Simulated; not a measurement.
# The stack of silicene under Ga2Se2, upper layer turned by 180° between two gates, part 3 of 3

How do the bands of the stack of silicene under Ga2Se2, upper layer turned by 180° follow a displacement field between two gates?

Plane-wave DFT, PBEsol-D3(BJ), built-in PAW (the session's first sound run).

So far, gap along the path (eV): step 3 (gated layer, displacement field 0, start network) 0.0337; step 5 (displacement field -1.81 V/nm) 0.0462.

### 7. Gated layer, displacement field -3.62 V/nm

File input.yaml:

```yaml
crystal:
  lattice:
    - [3.7588662878, 0.0, 0.0]
    - [-1.8794331439, 3.2552736947, 0.0]
    - [0.0, 0.0, 46.3072934462]
  atoms:
    - { symbol: Si, position: [0.6666666667, 0.3333333333, 0.4113822809] }
    - { symbol: Si, position: [0.3333333333, 0.6666666667, 0.4239619515] }
    - { symbol: Se, position: [0.0, 0.0, 0.4861762892] }
    - { symbol: Ga, position: [0.3333333333, 0.6666666667, 0.5113843351] }
    - { symbol: Ga, position: [0.3333333333, 0.6666666667, 0.5636232166] }
    - { symbol: Se, position: [0.0, 0.0, 0.5886177191] }
  periodic: [true, true, false]
  symmetry: { detect: true }
kpoints:
  mp_grid: { grid: [42, 42, 1] }
  band_path:
    path: [[0, 0, 0], [0.5, 0, 0], [0.33333333, 0.33333333, 0], [0, 0, 0]]
    npoints: 16
hamiltonian:
  xc: pbesol
  dispersion: d3bj
scf:
  occupations: { method: fermi_dirac, width: 0.02585 }
  convergence: { dr2_threshold: 1.0e-10 }
output:
  forces: true
  eigenvalues: true
  dos: { projected: true, e_range: [-3, 3], de: 0.01 }
  write_potential: true
  write_density: true
  volumetric_format: npy
  elf: true
external_charges:
  - { charge: 0, barrier: 10, axis: 3, height: 30.757, sigma: 0.25 }
  - { charge: 0.024472, axis: 3, height: 32.257, sigma: 0.5 }
  - { charge: 0, barrier: 10, axis: 3, height: 15.55, sigma: 0.25 }
  - { charge: -0.024472, axis: 3, height: 14.05, sigma: 0.5 }
```

Launch:

```sh
dft run input.yaml --threads 4 --pin off --max-ram 12288MiB --backend cpu --events-out ev --progress --plain --runs-dir out
```

Numbers of over 12 decimals in the logs are rounded to 6 here.

The log of the run:

```text
[...]
Crystal: 6 atoms, lattice volume = 566.622 Å³
Basis set: ecut = 420 eV, 11099 PW (Γ), exchange–correlation on 54×54×640 points (8 copies of the dense FFT grid, shifted against one another)
Bands: 40, of which v1, the nominal top of the filled ones, is band 33 counted from 1 (32 counted from 0)
Symmetry: 6 space group operations
[...]
k-points: 169 of 1764 (time reversal used)
[...]
--- Band table (eV; the first three rows and the last of 169) ---
  k-point 0: bands = [... 29 lower, -6.3574, -5.6820, -5.2536, -5.2536, -3.8405, -3.0182, -1.6502, -1.2166, ... 3 higher]
  k-point 1: bands = [... 29 lower, -6.3669, -5.6734, -5.3123, -5.2677, -3.7920, -2.9720, -1.6011, -1.2537, ... 3 higher]
  k-point 2: bands = [... 29 lower, -6.3948, -5.6634, -5.4706, -5.3089, -3.6603, -2.8442, -1.5033, -1.3348, ... 3 higher]
  k-point 168: bands = [... 29 lower, -7.9933, -7.5332, -7.2854, -4.6567, -4.5988, -3.2673, -2.2007, -1.4601, ... 3 higher]
[key lines of the parts left out:]
SCF converged after 16 iterations
Free energy (F): -19579.960986 eV
Fermi energy:    -4.627534 eV
```

Elapsed: 3.3 min, on 4 threads of Intel Xeon Platinum 8259CL at 2.50GHz (Skylake/Cascade Lake), shared host; peak memory 2.8 GiB.

The density of states has structure finer than the step of the table below, so its rows give means over 0.2 eV, whole bins alone (the curve runs from -3 to 2.02 eV). Peaks (eV: height): -2.97: 9.82, -2.82: 8.02, -2.77: 7.83, -2.67: 8.09, -2.19: 6.93, -0.98: 7.29, 1.57: 6.81.

The density of states by energy, zero at the Fermi level of the run, which the smearing sets inside the gap; means over each step:

energy (eV), density of states (states/eV a cell) and a bar:
```
     -2.8       5.07 ##############################
     -2.6       4.31 #########################
     -2.4       3.59 #####################
     -2.2       5.06 ##############################
     -2.0       4.20 #########################
     -1.8       2.50 ###############
     -1.6       0.66 ####
     -1.4       1.95 ###########
     -1.2       3.41 ####################
     -1.0       3.90 #######################
     -0.8       1.48 #########
     -0.6       0.75 ####
     -0.4       0.36 ##
     -0.2       0.16 #
      0.0       0.02 
      0.2       0.15 #
      0.4       0.47 ###
      0.6       1.19 #######
      0.8       1.44 ########
      1.0       1.21 #######
      1.2       1.82 ###########
      1.4       3.12 ##################
      1.6       5.09 ##############################
      1.8       4.32 #########################
```

The gap, the smaller of path and mesh, is 0.058 eV.

### 8. Gated layer, displacement field 5.43 V/nm

Changes to input.yaml since step 7:

```diff
@@ -35,4 +35,4 @@
   - { charge: 0, barrier: 10, axis: 3, height: 30.757, sigma: 0.25 }
-  - { charge: 0.024472, axis: 3, height: 32.257, sigma: 0.5 }
+  - { charge: -0.036708, axis: 3, height: 32.257, sigma: 0.5 }
   - { charge: 0, barrier: 10, axis: 3, height: 15.55, sigma: 0.25 }
-  - { charge: -0.024472, axis: 3, height: 14.05, sigma: 0.5 }
+  - { charge: 0.036708, axis: 3, height: 14.05, sigma: 0.5 }
```

The log of the run:

```text
[...]
Crystal: 6 atoms, lattice volume = 566.622 Å³
Basis set: ecut = 420 eV, 11099 PW (Γ), exchange–correlation on 54×54×640 points (8 copies of the dense FFT grid, shifted against one another)
Bands: 40, of which v1, the nominal top of the filled ones, is band 33 counted from 1 (32 counted from 0)
Symmetry: 6 space group operations
[...]
k-points: 169 of 1764 (time reversal used)
[...]
--- Band table (eV; the first three rows and the last of 169) ---
  k-point 0: bands = [... 29 lower, -6.2335, -5.6879, -5.6879, -5.6618, -3.8462, -2.9501, -2.0884, -1.5916, ... 3 higher]
  k-point 1: bands = [... 29 lower, -6.2432, -5.7527, -5.7018, -5.6491, -3.7973, -2.9037, -2.0393, -1.6423, ... 3 higher]
  k-point 2: bands = [... 29 lower, -6.2717, -5.9232, -5.7423, -5.6312, -3.6652, -2.7764, -1.9383, -1.6823, ... 3 higher]
  k-point 168: bands = [... 29 lower, -7.9641, -7.4966, -7.2132, -5.0529, -5.0459, -3.2400, -2.1591, -1.5541, ... 3 higher]
[key lines of the parts left out:]
SCF converged after 17 iterations
Free energy (F): -19579.920796 eV
Fermi energy:    -5.049241 eV
```

Wall time 3.7 min (4 threads); peak memory 2.8 GiB.

There is no gap.

### 9. The series together

This step: plane-wave DFT, PBEsol-D3(BJ), built-in PAW; response to a displacement field between two gates.

The potential behind each gate is read from every run and counted from the uncharged case.

Numbers from this step:

```yaml
electrostatic_distance_between_the_gates: 8.182 Å
geometric_distance_between_the_gates: 18.21 Å
```

Electron's potential behind the upper gate less behind the lower, less the value without field. The step of the electron's potential energy between the gates by displacement field D/eps0:

```tsv
displacement field D/eps0 (V/nm)	step of the electron's potential energy between the gates (eV)
-3.62	-2.96
-1.81	-1.48
0.00	0
1.81	1.48
3.62	2.96
5.43	4.44
```

The smaller of the gaps on the path and on the k-mesh, counted as 0 under 0.03 eV. Table of gap by displacement field D/eps0:

```tsv
displacement field D/eps0 (V/nm)	gap (eV)
-3.62	0.058
-1.81	0.0462
0.00	0.0337
1.81	0
3.62	0
5.43	0
```

By hand: 5.43 V/nm over the 18.21 Å between the sheets would give 9.88 V in vacuum; the run has 4.44 V, as over 8.18 Å.

### 10. Varying the input

This step: plane-wave DFT, PBEsol-D3(BJ), built-in PAW, but for the change named below.

A run with a changed input: it repeats the earlier run at 1.81 V/nm with scf.mixing.algorithm to anderson, scf.mixing.beta to 0.9, scf.mixing.ndim to 4 and magnetization to spin_polarized: true.

File input.yaml:

```yaml
crystal:
  lattice:
    - [3.7588662878, 0.0, 0.0]
    - [-1.8794331439, 3.2552736947, 0.0]
    - [0.0, 0.0, 46.3072934462]
  atoms:
    - { symbol: Si, position: [0.6666666667, 0.3333333333, 0.4113822809], spin: 4.0 }
    - { symbol: Si, position: [0.3333333333, 0.6666666667, 0.4239619515], spin: 0.5 }
    - { symbol: Se, position: [0.0, 0.0, 0.4861762892], spin: -4.0 }
    - { symbol: Ga, position: [0.3333333333, 0.6666666667, 0.5113843351], spin: -2.0 }
    - { symbol: Ga, position: [0.3333333333, 0.6666666667, 0.5636232166], spin: 0.5 }
    - { symbol: Se, position: [0.0, 0.0, 0.5886177191], spin: 2.0 }
  periodic: [true, true, false]
  symmetry: { detect: true }
kpoints:
  mp_grid: { grid: [42, 42, 1] }
  band_path:
    path: [[0, 0, 0], [0.5, 0, 0], [0.33333333, 0.33333333, 0], [0, 0, 0]]
    npoints: 16
hamiltonian:
  xc: pbesol
  dispersion: d3bj
scf:
  occupations: { method: fermi_dirac, width: 0.02585 }
  convergence: { dr2_threshold: 1.0e-10 }
  mixing: { algorithm: anderson, beta: 0.9, ndim: 4 }
output:
  forces: true
  eigenvalues: true
  write_potential: true
  write_density: true
  volumetric_format: npy
external_charges:
  - { charge: 0, barrier: 10, axis: 3, height: 30.757, sigma: 0.25 }
  - { charge: -0.012236, axis: 3, height: 32.257, sigma: 0.5 }
  - { charge: 0, barrier: 10, axis: 3, height: 15.55, sigma: 0.25 }
  - { charge: 0.012236, axis: 3, height: 14.05, sigma: 0.5 }
magnetization:
  spin_polarized: true
```

The log of the run:

```text
[...]
Crystal: 6 atoms, lattice volume = 566.622 Å³
Basis set: ecut = 420 eV, 11099 PW (Γ), exchange–correlation on 54×54×640 points (8 copies of the dense FFT grid, shifted against one another)
Bands: 48, of which v1, the nominal top of the filled ones, is band 33 counted from 1 (32 counted from 0)
Symmetry: 6 space group operations
[...]
k-points: 169 of 1764 (time reversal used)
[...]
Starting moments: Σ|m| = 13 μB on 6 of 6 sites
[...]
SCF iter   1: F=—  HF=-19573.557143 eV  |F-HF|=—  |Δ(HF+E_count)|=         —  Δρ=8.70e-2 (↑8.62e-2 ↓8.70e-2)  dr2=2.15e0  dr2_m=3.85e1  M=0.406 μB ∫|m|=1.240 μB  β_m=0.90  ethr=3.10e-3  ⟨swp⟩=15.3  Hψ=130632  notcnv=0  defer=573
[...]
spin=Collinear: LDOS preconditioning applied to the charge; magnetization (m = ρ↑ − ρ↓) channel mixes plain (no charge-response kernel on spin).
SCF iter   2: F=—  HF=-19579.924901 eV  |F-HF|=—  |Δ(HF+E_count)|=    6.37e0  Δρ=1.09e-2 (↑1.09e-2 ↓1.05e-2)  dr2=5.81e-1  dr2_m=5.09e-1  M=0.009 μB ∫|m|=0.524 μB  β_m=0.90  ethr=3.10e-3  ⟨swp⟩=4.2  Hψ=35847  notcnv=0  defer=2843  κ⁻¹=1.0e0(r=1)
[...]
SCF iter   8: F=—  HF=-19579.987363 eV  |F-HF|=—  |Δ(HF+E_count)|=   2.32e-4  Δρ=1.17e-4 (↑9.29e-5 ↓1.17e-4)  dr2=6.23e-4  dr2_m=2.80e-5  M=0.000 μB ∫|m|=0.024 μB  β_m=0.90  ethr=6.04e-7  ⟨swp⟩=3.1  Hψ=31289  notcnv=0  defer=2947
[...]
spin-set hold released at iteration 8 (site moments contracting): the magnetisation degrees of freedom join the quasi-Newton model from the next iteration; the mixer history was flushed
SCF iter   9: F=—  HF=-19579.988714 eV  |F-HF|=—  |Δ(HF+E_count)|=   1.35e-3  Δρ=2.28e-4 (↑2.28e-4 ↓1.82e-4)  dr2=9.52e-3  dr2_m=1.19e-5  M=0.000 μB ∫|m|=0.016 μB  β_m=0.90  ethr=6.04e-7  ⟨swp⟩=3.8  Hψ=34199  notcnv=0  defer=2944  κ⁻¹=1.0e0(r=1)
[...]
SCF iter  38: F=-19579.987484 eV  HF=-19579.987484 eV  |F-HF|=2.91e-11  |Δ(HF+E_count)|=  2.91e-11  Δρ=7.73e-8 (↑7.33e-8 ↓7.73e-8)  dr2=9.25e-11  dr2_m=2.84e-11  M=0.000 μB ∫|m|=0.000 μB  ethr=1.00e-12  ⟨swp⟩=8.1  Hψ=82034  notcnv=0
SCF 1 converged in 38 iterations: F = -19579.987484 eV  dr2 = 9.25e-11
[...]
WARN: the starting moments were not kept: the SCF closed with an absolute magnetisation of 2.4e-5 μB, where they sum to 13 μB in size (6 sites). That is at most 0.1 of that sum. Measured as dr2_m measures the in/out step, that magnetisation stands 7.0e-11 eV from none, at or under the dr2_threshold of 1.0e-10 eV: it is no larger than a step whose dr2_m would equal this threshold. The system may hold no moment; this S [...]
this state was not tested for a lower state beside it, because the mixer in use, unlike msr1, does not test its closes by its own steps (another_mixer; see scf.mixing.algorithm and scf.lower_state_search)
[...]
SCF converged after 38 iterations
Magnetization: 0.0000 μB (33.0000 up, 33.0000 down)
Absolute magnetization: 0.0000 μB (∫|ρ↑−ρ↓|, with the PAW one-centre terms)
[...]
Per-site moments (μB) at R_I (Å): [(4.240289590308954e-6, 0.926890), (-4.183082451220584e-6, 0.926890), (-3.1812542238839476e-8, 1.016486), (-1.1358587337742958e-7, 0.997855), (-9.000226191437287e-8, 0.997855), (-1.2070384274100354e-7, 1.014560)]
Free energy (F): -19579.987484 eV
[...]
Internal energy: -19579.987390 eV  (E = F + TS)
E sigma→0 (E₀):  -19579.987437 eV
Entropy (-TS):   -0.000094 eV (-0.016 meV/atom)
Fermi energy:    -4.866020 eV
[...]
--- Forces (eV/Å), atoms and charges each counted from 1 ---
  atom   1  Si     0.00000000    -0.00000000     0.00742447
  atom   2  Si    -0.00000000     0.00000000     0.00729773
  atom   3  Se     0.00000000     0.00000000    -0.01959961
  atom   4  Ga    -0.00000000    -0.00000000     0.01899165
  atom   5  Ga     0.00000000    -0.00000000     0.02340315
  atom   6  Se     0.00000000     0.00000000    -0.02982897
  external charge   1     0.00000000     0.00000000     0.00659615
  external charge   2     0.00000000     0.00000000    -0.00110735
  external charge   3     0.00000000     0.00000000    -0.01428464
  external charge   4     0.00000000     0.00000000     0.00110632
  max |Σ_I F_I| component, the external charges' with the atoms': 1.08e-6 eV/Å
--- Band table (eV; the first three rows and the last of 338) ---
  k-point 0 ↑: bands = [... 29 lower, -6.2894, -5.6576, -5.5005, -5.5005, -3.8262, -2.9710, -1.8996, -1.4107, ... 11 higher]
  k-point 1 ↑: bands = [... 29 lower, -6.2989, -5.6544, -5.5554, -5.5145, -3.7772, -2.9247, -1.8505, -1.4417, ... 11 higher]
  k-point 2 ↑: bands = [... 29 lower, -6.3269, -5.7470, -5.6145, -5.5554, -3.6443, -2.7971, -1.7497, -1.4837, ... 11 higher]
  k-point 168 ↓: bands = [... 29 lower, -7.9545, -7.4991, -7.2420, -4.8765, -4.8559, -3.2400, -2.1638, -1.4908, ... 11 higher]
```

Run time: 13 min. Hardware: 4 threads; peak memory 5.7 GiB; 50 min of CPU time.

This step gave:

```
potential beyond the upper barrier and gate, less the barrier, from the Fermi level : 5.591 eV
```

Deep bands are left out, so band numbers here count from the lowest band kept and differ from the log's. Electronic bands along the path, in eV, zero at the Fermi level; # counts the bands kept:

```tsv
point	up #9	up #10	up #11	up #12	down #9	down #10	down #11	down #12
Γ	-0.79	-0.63	-0.63	1.04	-0.79	-0.63	-0.63	1.04
halfway	-2.01	-1.54	-0.98	1.72	-2.01	-1.54	-0.98	1.72
M	-2.42	-2.13	-0.97	0.49	-2.42	-2.13	-0.97	0.49
halfway	-2.51	-2.38	-0.69	0.68	-2.51	-2.38	-0.69	0.68
K	-2.63	-2.38	-0.01	0.01	-2.63	-2.38	-0.01	0.01
halfway	-2.42	-1.79	-1.03	2.23	-2.42	-1.79	-1.03	2.23
Γ	-0.79	-0.63	-0.63	1.04	-0.79	-0.63	-0.63	1.04
```

```tsv
quantity	this run	earlier run	difference
potential beyond the upper barrier and gate, less the barrier, from the Fermi level (eV)	5.591	5.591	0
```

Nothing in the table moves by 0.01 in its unit. The run took 38 SCF cycles against 17.

No band crosses the Fermi level on this path.

### 11. The same run with other settings

This step: plane-wave DFT, PBEsol-D3(BJ), built-in PAW.

An input spoilt on purpose, to show how the run answers: it repeats the earlier run at 1.81 V/nm with basis.ecutwfc to 120 eV, and scf.max_iter set to 80.

input.yaml, the sections that differ from step 10:

```yaml
crystal:
  lattice:
    - [3.7588662878, 0.0, 0.0]
    - [-1.8794331439, 3.2552736947, 0.0]
    - [0.0, 0.0, 46.3072934462]
  atoms:
    - { symbol: Si, position: [0.6666666667, 0.3333333333, 0.4113822809] }
    - { symbol: Si, position: [0.3333333333, 0.6666666667, 0.4239619515] }
    - { symbol: Se, position: [0.0, 0.0, 0.4861762892] }
    - { symbol: Ga, position: [0.3333333333, 0.6666666667, 0.5113843351] }
    - { symbol: Ga, position: [0.3333333333, 0.6666666667, 0.5636232166] }
    - { symbol: Se, position: [0.0, 0.0, 0.5886177191] }
  periodic: [true, true, false]
  symmetry: { detect: true }
scf:
  occupations: { method: fermi_dirac, width: 0.02585 }
  convergence: { dr2_threshold: 1.0e-10 }
  max_iter: 80
basis:
  ecutwfc: "120 eV"
# kpoints, hamiltonian, output, external_charges: as in step 10
# magnetization: removed
```

The log of the run:

```text
Warning: basis.ecutwfc = 120 eV is below the records' recommended 420 eV, and the density's cutoff is lower with it unless basis.ecutrho_ratio is high enough to keep the records' density cutoff: compare with a run at a higher cutoff
[...]
Crystal: 6 atoms, lattice volume = 566.622 Å³
Basis set: ecut = 120 eV, 1733 PW (Γ), exchange–correlation on 30×30×360 points (8 copies of the dense FFT grid, shifted against one another)
Bands: 40, of which v1, the nominal top of the filled ones, is band 33 counted from 1 (32 counted from 0)
Symmetry: 6 space group operations
[...]
k-points: 169 of 1764 (time reversal used)
[...]
SCF iter   1: F=—  HF=-19410.807871 eV  |F-HF|=—  |Δ(HF+E_count)|=         —  Δρ=1.55e-1  dr2=6.97e1  ethr=3.10e-3  ⟨swp⟩=11.9  Hψ=40767  notcnv=0
[...]
SCF iter  17: F=-19310.969859 eV  HF=-19310.969859 eV  |F-HF|=3.78e-10  |Δ(HF+E_count)|=  1.42e-10  Δρ=3.05e-8  dr2=4.57e-12  ethr=1.00e-12  ⟨swp⟩=25.4  Hψ=55750  notcnv=0
SCF 1 converged in 17 iterations: F = -19310.969859 eV  dr2 = 4.57e-12
[...]
SCF converged after 17 iterations
Free energy (F): -19310.969859 eV
[...]
Internal energy: -19310.969422 eV  (E = F + TS)
E sigma→0 (E₀):  -19310.969641 eV
Entropy (-TS):   -0.000437 eV (-0.073 meV/atom)
Fermi energy:    -8.107580 eV
[...]
--- Forces (eV/Å), atoms and charges each counted from 1 ---
  atom   1  Si     0.00000000    -0.00000000    -0.06558576
  atom   2  Si     0.00000000     0.00000000     0.34224001
  atom   3  Se     0.00000000     0.00000000     3.42207851
  atom   4  Ga    -0.00000000    -0.00000000    -2.15350749
  atom   5  Ga     0.00000000     0.00000000     1.84009028
  atom   6  Se    -0.00000000    -0.00000000    -3.42275251
  external charge   1     0.00000000     0.00000000     0.07500468
  external charge   2     0.00000000     0.00000000    -0.00631794
  external charge   3     0.00000000     0.00000000    -0.02877818
  external charge   4     0.00000000     0.00000000    -0.00290141
  max |Σ_I F_I| component, the external charges' with the atoms': 4.30e-4 eV/Å
--- Band table (eV; the first three rows and the last of 169) ---
  k-point 0: bands = [... 29 lower, -9.6261, -9.0071, -8.4554, -8.4554, -8.1561, -7.2069, -4.8968, -4.7839, ... 3 higher]
  k-point 1: bands = [... 29 lower, -9.6268, -9.0007, -8.5178, -8.4696, -8.1067, -7.1583, -4.8458, -4.8079, ... 3 higher]
  k-point 2: bands = [... 29 lower, -9.6440, -8.9915, -8.6902, -8.5128, -7.9904, -7.0293, -4.8931, -4.7376, ... 3 higher]
  k-point 168: bands = [... 29 lower, -11.0857, -11.0669, -10.4509, -8.0873, -7.8107, -6.8283, -5.6883, -4.4973, ... 3 higher]
```

Elapsed: 41 s, on 4 threads; peak memory 0.75 GiB; 2.6 min of CPU time.

```tsv
quantity	this run	earlier run	difference
potential beyond the upper barrier and gate, less the barrier, from the Fermi level (eV)	8.714	5.591	3.1
```

It moves by +3.12 eV.

The fault (a cutoff far too low) shows in the results, which are not taken further.

### 12. Results

```yaml
gap_with_uncharged_gates: 0.0337 eV
electrostatic_distance_between_the_gates: 8.18 Å
geometric_distance_between_the_gates: 18.2 Å
gap_at_5p43_v_nm: none
```

**Reading.** The gap of 0.03 eV is closed at 5.4 V/nm. The layers screen the field: the voltage is that of a vacuum gap 10.0 Å narrower than the real distance. The gates are charged sheets behind model barriers, not atoms. Gaps are the smaller of those on the path and on the mesh; band edges between these points would make them smaller still. Spin-orbit coupling is left out. With this functional, D3(BJ) tends to leave the relaxed cell short of measured lattice constants, by some per cent.

[Logs are printed without paths, hosts, clocks, repeated set-up lines and the standing remarks that a program may print on its own settings, such as how far it seeks lower states.]

[Hosts, paths, dates, database ids (printed as entryN), source tags and the programs' standing remarks are cut or masked in the printed files.]

[Maps of the electrostatic potential energy from the program leave out the sawtooth potential of an applied field or a dipole correction, so their vacuum need not be flat; planar profiles and work functions include it.]
